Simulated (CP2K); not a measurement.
# NEXAFS of trioxane from linear-response TDDFT

Wanted: line positions and strengths at the C K edge of trioxane.

Method: linear-response TDDFT with core-valence separation, all-electron GAPW, in CP2K 2026.2.

Report form: the programs' logs are mostly left out.

**1. Starting point**

Bond lengths: C1–O2 1.416 Å, O2–C3 1.416 Å, C3–O4 1.416 Å, O4–C5 1.416 Å, C1–O6 1.416 Å, C5–O6 1.416 Å, C1–H7 1.094 Å, C1–H8 1.098 Å, C3–H9 1.098 Å, C3–H10 1.094 Å, C5–H11 1.098 Å, C5–H12 1.094 Å. Angles: C1–O2–C3 109.2°, O2–C1–O6 111.6°, O2–C1–H7 108.0°, O2–C1–H8 110.7°, O6–C1–H7 108.0°, O6–C1–H8 110.7°, H7–C1–H8 107.5°, O2–C3–O4 111.6°, O2–C3–H9 110.7°, O2–C3–H10 108.0°, O4–C3–H9 110.7°, O4–C3–H10 108.0°, H9–C3–H10 107.5°, C3–O4–C5 109.2°.

**2. Geometry**

The start structure is a rough guess, built from the bonding pattern.

Input file run.inp:

```
&GLOBAL
  PROJECT mol
  RUN_TYPE GEO_OPT
  PRINT_LEVEL LOW
  PREFERRED_DIAG_LIBRARY SCALAPACK
&END GLOBAL
&MOTION
  &GEO_OPT
    OPTIMIZER BFGS
    MAX_ITER 60
    MAX_FORCE 6.0E-4
    MAX_DR 6.0E-3
    RMS_DR 3.0E-3
  &END GEO_OPT
&END MOTION
&FORCE_EVAL
  &DFT
    BASIS_SET_FILE_NAME BASIS_MOLOPT_UZH
    POTENTIAL_FILE_NAME POTENTIAL_UZH
    CHARGE 0
    &MGRID
      CUTOFF 320
      REL_CUTOFF 40
    &END MGRID
    &SCF
      EPS_SCF 1.0E-6
      MAX_SCF 60
    &END SCF
    &XC
      &XC_FUNCTIONAL PBE
      &END XC_FUNCTIONAL
    &END XC
  &END DFT
  &SUBSYS
    &CELL
      ABC 11 11 11
      PERIODIC XYZ
    &END CELL
    &TOPOLOGY
      &CENTER_COORDINATES
      &END CENTER_COORDINATES
    &END TOPOLOGY
    &COORD
      C     1.277600    0.019600    0.383200
      O     0.401700    0.916100    1.041800
      C    -0.797400    1.027300    0.297200
      O    -1.420400   -0.231900    0.121300
      C    -0.518300   -1.111900   -0.524000
      O     0.684900   -1.254300    0.208600
      H     2.167900   -0.103600    1.006800
      H     1.603700    0.432000   -0.580200
      H    -0.610100    1.507100   -0.672000
      H    -1.484400    1.670100    0.855400
      H    -0.312300   -0.775200   -1.548100
      H    -0.993100   -2.095200   -0.590100
    &END COORD
    &KIND C
      BASIS_SET TZV2P-MOLOPT-PBE-GTH-q4
      POTENTIAL GTH-PBE-q4
    &END KIND
    &KIND O
      BASIS_SET TZV2P-MOLOPT-PBE-GTH-q6
      POTENTIAL GTH-PBE-q6
    &END KIND
    &KIND H
      BASIS_SET TZV2P-MOLOPT-PBE-GTH-q1
      POTENTIAL GTH-PBE-q1
    &END KIND
  &END SUBSYS
&END FORCE_EVAL
```

The run is started by

```bash
$ OMP_NUM_THREADS=2 cp2k.psmp -i run.inp -o run.out
```

It took 3.5 min on 2 threads of Arm Neoverse V1, shared host; peak memory 0.75 GiB; 5.9 min of CPU time.

The optimisation converged. Bond lengths (Å): C1–O2 1.426, C1–O6 1.426, O2–C3 1.421, C3–O4 1.421, O4–C5 1.428, C5–O6 1.428, C–H 1.094 to 1.111.

**3. C K edge, PBEh(45%), aug-cc-pVDZ**

One atom of each bonding pattern is excited: C1 (bonded to 2 O and 2 H), counted 3 times.

Input file run.inp:

```
&GLOBAL
  PROJECT mol
  RUN_TYPE ENERGY
  PRINT_LEVEL LOW
  PREFERRED_DIAG_LIBRARY SCALAPACK
&END GLOBAL
&FORCE_EVAL
  &DFT
    BASIS_SET_FILE_NAME EMSL_BASIS_SETS
    POTENTIAL_FILE_NAME POTENTIAL
    AUTO_BASIS RI_XAS MEDIUM
    CHARGE 0
    &MGRID
      CUTOFF 300
      REL_CUTOFF 50
      NGRIDS 5
    &END MGRID
    &QS
      METHOD GAPW
    &END QS
    &POISSON
      PERIODIC NONE
      PSOLVER WAVELET
    &END POISSON
    &SCF
      SCF_GUESS ATOMIC
      EPS_SCF 1.0E-07
      MAX_SCF 60
    &END SCF
    &XC
      &XC_FUNCTIONAL
        &HYB_GGA_XC_PBEH
          _BETA 0.45
        &END HYB_GGA_XC_PBEH
      &END XC_FUNCTIONAL
      &HF
        FRACTION 0.45
        &MEMORY
          MAX_MEMORY 6000
        &END MEMORY
      &END HF
    &END XC
    &XAS_TDP
      &DONOR_STATES
        DEFINE_EXCITED BY_INDEX
        ATOM_LIST 1
        STATE_TYPES 1s
        N_SEARCH 6
        LOCALIZE
      &END DONOR_STATES
      TAMM_DANCOFF T
      N_EXCITED 30
      GRID C 150 200
      &KERNEL
        RI_REGION 3
        &XC_FUNCTIONAL
          &HYB_GGA_XC_PBEH
            _BETA 0.45
          &END HYB_GGA_XC_PBEH
        &END XC_FUNCTIONAL
        &EXACT_EXCHANGE
          FRACTION 0.45
        &END EXACT_EXCHANGE
      &END KERNEL
    &END XAS_TDP
    &LOCALIZE
    &END LOCALIZE
  &END DFT
  &SUBSYS
    &CELL
      ABC 12 12 12
      PERIODIC NONE
    &END CELL
    &TOPOLOGY
      &CENTER_COORDINATES
      &END CENTER_COORDINATES
    &END TOPOLOGY
    &COORD
      C     1.280827   -0.007578    0.387794
      O     0.410842    0.909369    1.047265
      C    -0.781618    1.051556    0.287877
      O    -1.433127   -0.200720    0.123978
      C    -0.538719   -1.107200   -0.521323
      O     0.669711   -1.284673    0.217938
      H     2.159706   -0.144899    1.025217
      H     1.563797    0.400840   -0.605738
      H    -0.541373    1.482193   -0.707744
      H    -1.455488    1.704599    0.851211
      H    -0.295963   -0.724503   -1.535128
      H    -1.038597   -2.078983   -0.571349
    &END COORD
    &KIND C
      BASIS_SET aug-cc-pVDZ
      POTENTIAL ALL
    &END KIND
    &KIND O
      BASIS_SET aug-cc-pVDZ
      POTENTIAL ALL
    &END KIND
    &KIND H
      BASIS_SET aug-cc-pVDZ
      POTENTIAL ALL
    &END KIND
  &END SUBSYS
&END FORCE_EVAL
```

It took 61 s on 2 threads; peak memory 1.9 GiB; 1.8 min of CPU time.

192 basis functions. The leading line of an atom is its first one with 35 % of the strongest within 2.5 eV of its lowest line over the strength cut. The first lines with a strength over 0.0015, states within 0.01 eV together:

```csv
atom,energy (eV),states,"strength, one atom"
"C1 (bonded to 2 O and 2 H), 3 alike",286.59,1,0.0280
,286.90,1,0.0432
,287.15,1,0.0261
,287.70,1,0.0165
,288.04,1,0.0022
,288.26,1,0.0037
,288.67,1,0.0051
```

On this uncorrected scale the thresholds (GW2X ionisation energy less its shift, from the run below) lie at C1 288.9 eV; lines above them are discretised continuum.

Broadened with Gaussians of full width 0.5 eV, alike atoms added (oscillator strength per eV; rows of zeros left out):

```csv
E (eV),sum
286.00,0.003
286.25,0.047
286.50,0.188
286.75,0.335
287.00,0.354
287.25,0.204
287.50,0.103
287.75,0.100
288.00,0.058
288.25,0.036
288.50,0.034
288.75,0.034
289.00,0.032
289.25,0.086
289.50,0.192
289.75,0.147
290.00,0.048
290.25,0.022
290.50,0.024
290.75,0.060
291.00,0.059
291.25,0.028
291.50,0.008
291.75,0.004
292.00,0.018
292.25,0.068
292.50,0.111
292.75,0.079
293.00,0.048
293.25,0.027
293.50,0.019
293.75,0.030
```

**4. GW2X correction, C K edge**

Changed: GW2X switched on. The orbitals of the earlier run with this functional and basis are copied in, so most of the SCF is skipped.

run.inp, as its differences from that of step 3:

```diff
@@ -25,3 +25,3 @@
     &SCF
-      SCF_GUESS ATOMIC
+      SCF_GUESS RESTART
       EPS_SCF 1.0E-07
@@ -64,2 +64,4 @@
       &END KERNEL
+      &GW2X
+      &END GW2X
     &END XAS_TDP
```

Run time: 25 s. Hardware: 2 threads; peak memory 1.9 GiB.

The closing ENERGY line (-341.682 Ha) differs from the SCF total energy (-343.259 Ha); it is printed after the GW2X step and isn't used here.

Against PBEh(45%) in aug-cc-pVDZ, the leading line moves by +6.46 eV, to 293.05 eV.

| atom | GW2X shift (eV) | core ionisation energy (eV) | leading line (eV) | term value (eV) |
| --- | --- | --- | --- | --- |
| C1 | 6.46 | 295.32 | 293.05 | 2.27 |

**5. Another functional, C K edge**

Changed: functional from PBEh(45%) to PBEh(60%).

run.inp, as its differences from that of step 3:

```diff
@@ -32,3 +32,3 @@
         &HYB_GGA_XC_PBEH
-          _BETA 0.45
+          _BETA 0.60
         &END HYB_GGA_XC_PBEH
@@ -36,3 +36,3 @@
       &HF
-        FRACTION 0.45
+        FRACTION 0.6
         &MEMORY
@@ -57,3 +57,3 @@
           &HYB_GGA_XC_PBEH
-            _BETA 0.45
+            _BETA 0.60
           &END HYB_GGA_XC_PBEH
@@ -61,3 +61,3 @@
         &EXACT_EXCHANGE
-          FRACTION 0.45
+          FRACTION 0.6
         &END EXACT_EXCHANGE
```

Elapsed: 64 s, on 2 threads; peak memory 1.9 GiB; 1.9 min of CPU time.

Against PBEh(45%) in aug-cc-pVDZ, the leading line moves by +4.38 eV, to 290.97 eV; the strength of C1's goes from 0.0280 to 0.0548. The next line of C1 over the strength cut lies 0.02 eV higher, against 0.31.

**6. Another basis, C K edge**

Changed: basis from aug-cc-pVDZ to 6-31G*.

run.inp, as its differences from that of step 3:

```diff
@@ -92,3 +92,3 @@
     &KIND C
-      BASIS_SET aug-cc-pVDZ
+      BASIS_SET 6-31G*
       POTENTIAL ALL
@@ -96,3 +96,3 @@
     &KIND O
-      BASIS_SET aug-cc-pVDZ
+      BASIS_SET 6-31G*
       POTENTIAL ALL
@@ -100,3 +100,3 @@
     &KIND H
-      BASIS_SET aug-cc-pVDZ
+      BASIS_SET 6-31G*
       POTENTIAL ALL
```

Run time: 27 s. Hardware: 2 threads; peak memory 1.1 GiB.

Against PBEh(45%) in aug-cc-pVDZ, the leading line moves by +0.57 eV, to 287.16 eV; the strength of C1's goes from 0.0280 to 0.0587. The next line of C1 over the strength cut lies 0.17 eV higher, against 0.31.

```csv
atom,energy (eV),states,"strength, one atom"
"C1 (bonded to 2 O and 2 H), 3 alike",287.16,1,0.0587
,287.33,1,0.0565
,288.12,1,0.0508
,289.14,1,0.0026
```

**7. A changed run, C K edge**

In this try the input is made faulty on purpose, to show what that does.

run.inp, as its differences from that of step 3:

```diff
@@ -25,3 +25,3 @@
     &SCF
-      SCF_GUESS ATOMIC
+      SCF_GUESS RESTART
       EPS_SCF 1.0E-07
@@ -48,3 +48,2 @@
         N_SEARCH 6
-        LOCALIZE
       &END DONOR_STATES
@@ -65,4 +64,2 @@
     &END XAS_TDP
-    &LOCALIZE
-    &END LOCALIZE
   &END DFT
```

Wall time 24 s (2 threads); peak memory 1.9 GiB; 42 s of CPU time.

The input has a fault: the core orbitals of equivalent atoms are not localised. Against PBEh(45%) in aug-cc-pVDZ, the leading line moves by +0.01 eV, to 286.60 eV.

The donor orbital has only 99 % of its charge on the excited atom.

| atom | energy (eV) | states | strength, one atom |
| --- | --- | --- | --- |
| C1 (bonded to 2 O and 2 H), 3 alike | 286.60 | 1 | 0.0277 |
|  | 286.92 | 1 | 0.0427 |
|  | 287.17 | 1 | 0.0261 |
|  | 287.71 | 1 | 0.0164 |

**8. The C K edge level by level**

| level | exact exchange (%) | C1 (eV) |
| --- | --- | --- |
| PBEh(45%) | 45 | 286.59 |
| PBEh(60%) | 60 | 290.97 |
| PBEh(45%) + GW2X | 45 | 293.05 |

Leading lines.

**9. Summary of results**

| Quantity | Value |
| --- | --- |
| C 1s ionisation energy, PBEh(45%) + GW2X | C1 295.32 eV |
| C K edge, leading lines, PBEh(45%) + GW2X | C1 293.05 eV |

**Reading.** At the C K edge the leading line of C1 moves from 286.6 eV (PBEh(45%)) to 291.0 eV (PBEh(60%)); with GW2X it lies at 293.1 eV (PBEh(45%)). Lines are vertical, at one geometry, with no vibrational structure. GW2X ionisation energies and lines can be off by 1 to 2 eV either way, and a good line position may hide errors that cancel. These values hold no scalar relativity, about 0.1 eV for C 1s. Rydberg lines, and the discretised continuum above threshold, depend on the basis and the box.

[Logs are printed without paths, hosts, clocks, repeated set-up lines and the standing remarks that a program may print on its own settings, such as how far it seeks lower states.]

[Hosts, paths, dates, database ids (printed as entryN), source tags and the programs' standing remarks are cut or masked in the printed files.]
